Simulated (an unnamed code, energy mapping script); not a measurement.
# Spin model of MnSb in the zinc-blende structure from collinear orders, part 2 of 2

Aim: the exchange couplings of MnSb in the zinc-blende structure from the energies of a few collinear orders, and the ordering temperature that they give.

PBE with U = 3 eV on Mn d, ortho-atomic projectors; plane waves, U on orthogonalised atomic orbitals unless named otherwise, collinear spin, no spin–orbit coupling.

So far. Step 5 (Parallel start in cell B (4 atoms)): The run ends ferromagnetic. For each magnetic atom its energy differs from the parallel run of the first cell by -0.59 meV, an error that one common reference would have brought in. Step 6 (Run 4 (compensated +−; cell B, 4 atoms)): The run ends antiferromagnetic, 246.63 meV a magnetic atom above the parallel order of its cell (energies taken at zero occupation width, not the printed F).

**7. Parallel start in cell C (6 atoms)**

The parallel order again, as the reference for this cell.

File input.yaml:

```yaml
crystal:
  lattice:
    - [0.0, -3.139640117, -3.139640117]
    - [-6.279280234, 0.0, 0.0]
    - [3.139640117, 6.279280234, -3.139640117]
  atoms:
    - { symbol: Mn, position: [0.666666667, 0.666666667, 0.333333333], spin: 3.5 }
    - { symbol: Mn, position: [0.333333333, 0.333333333, 0.666666667], spin: 3.5 }
    - { symbol: Mn, position: [0.0, 0.0, 0.0], spin: 3.5 }
    - { symbol: Sb, position: [0.166666667, 0.416666667, 0.333333333] }
    - { symbol: Sb, position: [0.833333333, 0.083333333, 0.666666667] }
    - { symbol: Sb, position: [0.5, 0.75, 0.0] }
magnetization:
  spin_polarized: true
kpoints:
  mp_grid: { grid: [10, 10, 10] }
hamiltonian:
  xc: pbe
  hubbard:
    sites:
      - { species: Mn, l: d, u_eff: 3.0 }
      - { site: 0, l: d, u_eff: 3.0, starting_ns: [{ spin: up, occupation_matrix: mn1_major }, { spin: down, occupation_matrix: mn1_minor }] }
      - { site: 1, l: d, u_eff: 3.0, starting_ns: [{ spin: up, occupation_matrix: mn1_major }, { spin: down, occupation_matrix: mn1_minor }] }
      - { site: 2, l: d, u_eff: 3.0, starting_ns: [{ spin: up, occupation_matrix: mn1_major }, { spin: down, occupation_matrix: mn1_minor }] }
    projectors: ortho-atomic
    occupation_matrices:
      mn1_major:
        matrix:
          - [0.993, 0.0, 0.0, 0.0, 0.0]
          - [0.0, 0.977, 0.0, 0.0, 0.0]
          - [0.0, 0.0, 0.977, 0.0, 0.0]
          - [0.0, 0.0, 0.0, 0.993, 0.0]
          - [0.0, 0.0, 0.0, 0.0, 0.977]
      mn1_minor:
        matrix:
          - [0.035, 0.0, 0.0, 0.0, 0.0]
          - [0.0, 0.125, 0.0, 0.0, 0.0]
          - [0.0, 0.0, 0.125, 0.0, 0.0]
          - [0.0, 0.0, 0.0, 0.035, 0.0]
          - [0.0, 0.0, 0.0, 0.0, 0.125]
scf:
  occupations: { method: fermi_dirac, width: 0.1 }
output:
  eigenvalues: true
```

On the command line:

```console
> dft run input.yaml --threads 4 --pin off --max-ram 8192MiB --backend cpu --events-out ev --progress --plain --runs-dir out
```

Numbers of over 12 decimals in the logs are rounded to 6 here.

The log of the run:

```text
[...]
Crystal: 6 atoms, lattice volume = 185.691 Å³
Basis set: ecut = 420 eV, 3635 PW (Γ)
Bands: 61, of which v1, the nominal top of the filled ones, is band 45 counted from 1 (44 counted from 0)
Symmetry: 12 space group operations
[...]
k-points: 171 of 1000 (time reversal used)
[...]
Starting moments: Σ|m| = 10.5 μB on 3 of 6 sites
[...]
k-point 0 ↑: bands = [... 41 lower, 2.2929, 2.2929, 2.8411, 2.8411, 3.8444, 3.8444, 5.0939, 5.0939, ... 12 higher]
  k-point 1 ↑: bands = [... 41 lower, 2.2765, 2.3071, 2.6695, 2.9240, 3.7653, 4.0568, 5.0970, 5.2608, ... 12 higher]
  k-point 2 ↑: bands = [... 41 lower, 2.2603, 2.3174, 2.5067, 2.8897, 3.7755, 4.3783, 5.2955, 5.5557, ... 12 higher]
  k-point 170 ↓: bands = [... 41 lower, 8.5736, 8.6943, 8.9160, 8.9945, 9.0230, 9.0315, 9.1146, 9.1958, ... 12 higher]
Occupation matrices written to <dir>
[key lines of the parts left out:]
SCF converged after 14 iterations
Magnetization: 12.0027 μB (51.0013 up, 38.9987 down)
Free energy (F): -31144.636869 eV
Fermi energy:    6.784329 eV
```

It took 2.4 min on 4 threads of Arm Neoverse V1, shared host; peak memory 2.9 GiB.

The run ends ferromagnetic. For each magnetic atom its energy differs from the parallel run of the first cell by -0.10 meV, an error that one common reference would have brought in.

**8. Run 6 (uncompensated ++−; cell C, 6 atoms)**

This order reverses 6.67 of the 12 neighbours at 4.44 Å and 2.67 of the 6 neighbours at 6.28 Å, counted for an average magnetic atom.

input.yaml: that of step 7 with these lines changed.

```diff
@@ -8,3 +8,3 @@
     - { symbol: Mn, position: [0.333333333, 0.333333333, 0.666666667], spin: 3.5 }
-    - { symbol: Mn, position: [0.0, 0.0, 0.0], spin: 3.5 }
+    - { symbol: Mn, position: [0.0, 0.0, 0.0], spin: -3.5 }
     - { symbol: Sb, position: [0.166666667, 0.416666667, 0.333333333] }
@@ -23,3 +23,3 @@
       - { site: 1, l: d, u_eff: 3.0, starting_ns: [{ spin: up, occupation_matrix: mn1_major }, { spin: down, occupation_matrix: mn1_minor }] }
-      - { site: 2, l: d, u_eff: 3.0, starting_ns: [{ spin: up, occupation_matrix: mn1_major }, { spin: down, occupation_matrix: mn1_minor }] }
+      - { site: 2, l: d, u_eff: 3.0, starting_ns: [{ spin: up, occupation_matrix: mn1_minor }, { spin: down, occupation_matrix: mn1_major }] }
     projectors: ortho-atomic
```

The log of the run:

```text
[...]
Crystal: 6 atoms, lattice volume = 185.691 Å³
Basis set: ecut = 420 eV, 3635 PW (Γ)
Bands: 61, of which v1, the nominal top of the filled ones, is band 45 counted from 1 (44 counted from 0)
Symmetry: 4 space group operations
[...]
k-points: 171 of 1000 (time reversal used)
[...]
Starting moments: Σ|m| = 10.5 μB on 3 of 6 sites
[...]
k-point 0 ↑: bands = [... 41 lower, 4.1161, 4.7754, 5.1507, 6.2120, 6.7127, 7.4837, 7.5709, 7.8973, ... 12 higher]
  k-point 1 ↑: bands = [... 41 lower, 4.1591, 4.8691, 5.2282, 6.1626, 6.7614, 7.4545, 7.4639, 7.9062, ... 12 higher]
  k-point 2 ↑: bands = [... 41 lower, 4.3043, 5.1409, 5.4294, 6.0619, 6.8590, 7.1425, 7.4009, 7.9302, ... 12 higher]
  k-point 170 ↓: bands = [... 41 lower, 6.1007, 6.1829, 6.5346, 8.5159, 8.5678, 8.8539, 8.9780, 9.0326, ... 12 higher]
Occupation matrices written to <dir>
[key lines of the parts left out:]
SCF converged after 16 iterations
Magnetization: 3.1894 μB (46.5947 up, 43.4053 down)
Free energy (F): -31144.036457 eV
Fermi energy:    6.692243 eV
```

Elapsed: 3 min, on 4 threads; peak memory 3 GiB.

The run ends ferrimagnetic, 214.59 meV a magnetic atom above the parallel order of its cell (energies taken at zero occupation width, not the printed F).

**9. Parallel start in cell D (6 atoms)**

The parallel order again, as the reference for this cell.

This run holds the same structure in another cell (b 6.279 → 4.440 Å, c 7.691 → 9.928 Å, α 114.1 → 102.9°, β 106.8 → 102.9°).

File input.yaml:

```yaml
crystal:
  lattice:
    - [0.0, 3.139640117, 3.139640117]
    - [0.0, 3.139640117, -3.139640117]
    - [-9.418920351, -3.139640117, 0.0]
  atoms:
    - { symbol: Mn, position: [0.0, 0.0, 0.0], spin: 3.5 }
    - { symbol: Mn, position: [0.333333333, 0.333333333, 0.666666667], spin: 3.5 }
    - { symbol: Mn, position: [0.666666667, 0.666666667, 0.333333333], spin: 3.5 }
    - { symbol: Sb, position: [0.416666667, 0.916666667, 0.833333333] }
    - { symbol: Sb, position: [0.75, 0.25, 0.5] }
    - { symbol: Sb, position: [0.083333333, 0.583333333, 0.166666667] }
magnetization:
  spin_polarized: true
kpoints:
  mp_grid: { grid: [10, 10, 10] }
hamiltonian:
  xc: pbe
  hubbard:
    sites:
      - { species: Mn, l: d, u_eff: 3.0 }
      - { site: 0, l: d, u_eff: 3.0, starting_ns: [{ spin: up, occupation_matrix: mn1_major }, { spin: down, occupation_matrix: mn1_minor }] }
      - { site: 1, l: d, u_eff: 3.0, starting_ns: [{ spin: up, occupation_matrix: mn1_major }, { spin: down, occupation_matrix: mn1_minor }] }
      - { site: 2, l: d, u_eff: 3.0, starting_ns: [{ spin: up, occupation_matrix: mn1_major }, { spin: down, occupation_matrix: mn1_minor }] }
    projectors: ortho-atomic
    occupation_matrices:
      mn1_major:
        matrix:
          - [0.993, 0.0, 0.0, 0.0, 0.0]
          - [0.0, 0.977, 0.0, 0.0, 0.0]
          - [0.0, 0.0, 0.977, 0.0, 0.0]
          - [0.0, 0.0, 0.0, 0.993, 0.0]
          - [0.0, 0.0, 0.0, 0.0, 0.977]
      mn1_minor:
        matrix:
          - [0.035, 0.0, 0.0, 0.0, 0.0]
          - [0.0, 0.125, 0.0, 0.0, 0.0]
          - [0.0, 0.0, 0.125, 0.0, 0.0]
          - [0.0, 0.0, 0.0, 0.035, 0.0]
          - [0.0, 0.0, 0.0, 0.0, 0.125]
scf:
  occupations: { method: fermi_dirac, width: 0.1 }
output:
  eigenvalues: true
```

The log of the run:

```text
[...]
Crystal: 6 atoms, lattice volume = 185.691 Å³
Basis set: ecut = 420 eV, 3679 PW (Γ)
Bands: 61, of which v1, the nominal top of the filled ones, is band 45 counted from 1 (44 counted from 0)
Symmetry: 24 space group operations
[...]
k-points: 102 of 1000 (time reversal used)
[...]
Starting moments: Σ|m| = 10.5 μB on 3 of 6 sites
[...]
k-point 0 ↑: bands = [... 41 lower, 2.3034, 2.3034, 2.3149, 2.3149, 5.0777, 5.0777, 6.6396, 6.6396, ... 12 higher]
  k-point 1 ↑: bands = [... 41 lower, 2.2686, 2.2973, 2.3089, 2.3827, 4.7096, 5.4670, 6.4574, 6.4574, ... 12 higher]
  k-point 2 ↑: bands = [... 41 lower, 2.2582, 2.2907, 2.3134, 2.4714, 4.3737, 5.8700, 6.3109, 6.3109, ... 12 higher]
  k-point 101 ↓: bands = [... 41 lower, 8.1770, 8.6919, 8.6991, 8.7043, 9.0551, 9.0713, 9.1078, 9.1233, ... 12 higher]
Occupation matrices written to <dir>
[key lines of the parts left out:]
SCF converged after 14 iterations
Magnetization: 12.0027 μB (51.0013 up, 38.9987 down)
Free energy (F): -31144.636988 eV
Fermi energy:    6.784454 eV
```

Elapsed: 1.7 min, on 4 threads; peak memory 1.9 GiB; 6.6 min of CPU time.

The run ends ferromagnetic. For each magnetic atom its energy differs from the parallel run of the first cell by -0.16 meV, an error that one common reference would have brought in.

**10. Order 8: uncompensated ++−, cell D of 6 atoms**

This order reverses 5.33 of the 12 neighbours at 4.44 Å and 1.33 of the 6 neighbours at 6.28 Å, counted for an average magnetic atom.

input.yaml: that of step 9 with these lines changed.

```diff
@@ -8,3 +8,3 @@
     - { symbol: Mn, position: [0.333333333, 0.333333333, 0.666666667], spin: 3.5 }
-    - { symbol: Mn, position: [0.666666667, 0.666666667, 0.333333333], spin: 3.5 }
+    - { symbol: Mn, position: [0.666666667, 0.666666667, 0.333333333], spin: -3.5 }
     - { symbol: Sb, position: [0.416666667, 0.916666667, 0.833333333] }
@@ -23,3 +23,3 @@
       - { site: 1, l: d, u_eff: 3.0, starting_ns: [{ spin: up, occupation_matrix: mn1_major }, { spin: down, occupation_matrix: mn1_minor }] }
-      - { site: 2, l: d, u_eff: 3.0, starting_ns: [{ spin: up, occupation_matrix: mn1_major }, { spin: down, occupation_matrix: mn1_minor }] }
+      - { site: 2, l: d, u_eff: 3.0, starting_ns: [{ spin: up, occupation_matrix: mn1_minor }, { spin: down, occupation_matrix: mn1_major }] }
     projectors: ortho-atomic
```

The log of the run:

```text
[...]
Crystal: 6 atoms, lattice volume = 185.691 Å³
Basis set: ecut = 420 eV, 3679 PW (Γ)
Bands: 61, of which v1, the nominal top of the filled ones, is band 45 counted from 1 (44 counted from 0)
Symmetry: 8 space group operations
[...]
k-points: 102 of 1000 (time reversal used)
[...]
Starting moments: Σ|m| = 10.5 μB on 3 of 6 sites
[...]
k-point 0 ↑: bands = [... 41 lower, 5.0659, 5.8819, 5.8819, 6.6449, 6.6449, 7.5984, 7.8473, 7.8473, ... 12 higher]
  k-point 1 ↑: bands = [... 41 lower, 5.1752, 5.8747, 5.8747, 6.6539, 6.6539, 7.5573, 7.8553, 7.8553, ... 12 higher]
  k-point 2 ↑: bands = [... 41 lower, 5.3964, 5.8565, 5.8565, 6.6767, 6.6767, 7.4461, 7.8771, 7.8771, ... 12 higher]
  k-point 101 ↓: bands = [... 41 lower, 5.6161, 5.6848, 5.7343, 8.0548, 8.5634, 8.5712, 8.6435, 8.8367, ... 12 higher]
Occupation matrices written to <dir>
[key lines of the parts left out:]
SCF converged after 16 iterations
Magnetization: 3.7439 μB (46.8720 up, 43.1280 down)
Free energy (F): -31144.155034 eV
Fermi energy:    6.725065 eV
```

Wall time 2 min (4 threads); peak memory 2 GiB; 7.8 min of CPU time.

The run ends ferrimagnetic, 173.59 meV a magnetic atom above the parallel order of its cell (energies taken at zero occupation width, not the printed F).

**11. From energies to couplings**

Each energy difference is a sum of couplings weighted by the pairs that the order reverses. A few near shells are fitted to the differences by least squares. Energies are those extrapolated to zero occupation width, not the free energies F.

Energies from the parallel order of the same cell:

```tsv
order	atoms	energy (meV a magnetic atom)	moments (μB)	moments kept as typed	opposed neighbours at 4.44, 6.28 Å
parallel in cell A	4	0.00	4.25	yes	0, 0
compensated +− in cell A	4	189.50	4.27	yes	6, 6
parallel in cell B	4	0.00	4.25	yes	0, 0
compensated +− in cell B	4	246.63	4.27	yes	8, 0
parallel in cell C	6	0.00	4.25	yes	0, 0
uncompensated ++− in cell C	6	214.59	4.21 to 4.37	yes	6.67, 2.67
parallel in cell D	6	0.00	4.25	yes	0, 0
uncompensated ++− in cell D	6	173.59	4.25 to 4.31	yes	5.33, 1.33
```

The Heisenberg fit (each pair counts twice, positive J is ferromagnetic):

```tsv
pair	distance (Å)	neighbours	J (meV)
Mn–Mn	4.44	12	15.7
Mn–Mn	6.28	6	0.330
```

Adding the shell at 7.69 Å gives 16, 0.35 and 0.083 meV and a mean-field temperature of 1473 K.

In mean field these couplings order at 1472 K, at q = 0 (the pattern repeats with the chemical cell).

**12. Ordering temperature by Monte Carlo**

Mean field ignores fluctuations and overstates the ordering temperature, so the model is also sampled. The heat capacity peaks where order sets in.

Classical unit spins with these couplings on 10×10×10 copies of a cell that holds the lowest order (1000 spins), heat-bath sweeps, cooled from random directions, 904 sweeps to settle and 2712 measured at each temperature, averaged over 4 runs.

```tsv
T (K)	order along the lowest pattern	net moment	heat capacity (k_B a spin)
177	0.95	0.95	1.02
302	0.91	0.91	1.06
490	0.84	0.84	1.17
616	0.79	0.79	1.32
741	0.73	0.73	1.36
929	0.62	0.62	1.65
1055	0.51	0.51	1.99
1118	0.42	0.42	2.39
1180	0.30	0.30	2.15
1306	0.13	0.13	0.76
1494	0.08	0.08	0.36
1619	0.07	0.07	0.28
```

The smoothed heat capacity peaks at 1112 K.

**13. Beside the first set of runs**

The first set of orders, under PBE+U (1 eV), took 46 min of CPU time summed over its finished orders (seed run apart), these 46 min.

```tsv
quantity	this set	first set
J at 4.44 Å, meV	15.7	14.9
J at 6.28 Å, meV	0.330	0.194
ordering temperature, mean field, K	1472	1394
heat-capacity peak, Monte Carlo, K	1112	1052
```

The coupling that led in the first set goes from 14.9 to 15.7 meV.

**14. What came out**

```
lowest order tried                    : parallel
largest fitted value, Mn–Mn at 4.44 Å : 15.7 meV
ordering temperature, mean field      : 1472 K
heat-capacity peak, Monte Carlo       : 1112 K
```

Of the orders tried, MnSb in the zinc-blende structure prefers parallel moments under PBE+U (3 eV), and the heat capacity of the fitted model peaks near 1112 K (Monte Carlo, classical spins). The coupling at 4.44 Å is 1.1 times that of the first set, at 0.99 times the CPU time. The largest fitted coupling is the Mn–Mn pair at 4.44 Å, ferromagnetic at 16 meV. The orders also reverse pairs at 7.69 and 8.88 Å, which are not fitted, so the fitted values hold their part too. With 4 differences for 2 couplings the fit misses by 5.3 meV at most, a small part of the spread. In the fitted orders moments change by up to 2.8 % against the parallel run of the same cell, so their size stays put. Every order is gapless on its mesh at this level. In a metal exchange reaches farther, and a short model of fixed moments is less apt. Monte Carlo puts the peak at 0.76 of the mean-field temperature, since mean field leaves out fluctuations. In tests on simple cubic and body-centred models such peaks lay 5 to 6 % under the bulk value. The parallel order holds 4 μB a magnetic atom, spin 2; the common factor (S+1)/S would raise the classical 1112 K to 1668 K, a correction that often overshoots. The cell was built from a prototype and relaxed; a distortion that needs a larger cell, or another structure that the compound may prefer, is not captured.

1 further run of the session is left out of this account and of its counts and ranges: runs hit by known faults of a program or its files, repeats, responses too ill-conditioned to give a U, cells squeezed past sense, harmless faults, or fits whose shells could not be counted again from the structure.

[Logs and program files are shortened in this print: banners, set-up blocks, solver, clock and traceback lines can be left out without a mark of their own.]

[Logs are printed without paths, hosts, clocks, repeated set-up lines and the standing remarks that a program may print on its own settings, such as how far it seeks lower states.]

[Hosts, paths, dates, database ids (printed as entryN), source tags and the programs' standing remarks are cut or masked in the printed files.]

[Where a cell is said to come from a database of computed structures, the database is the Materials Project.]
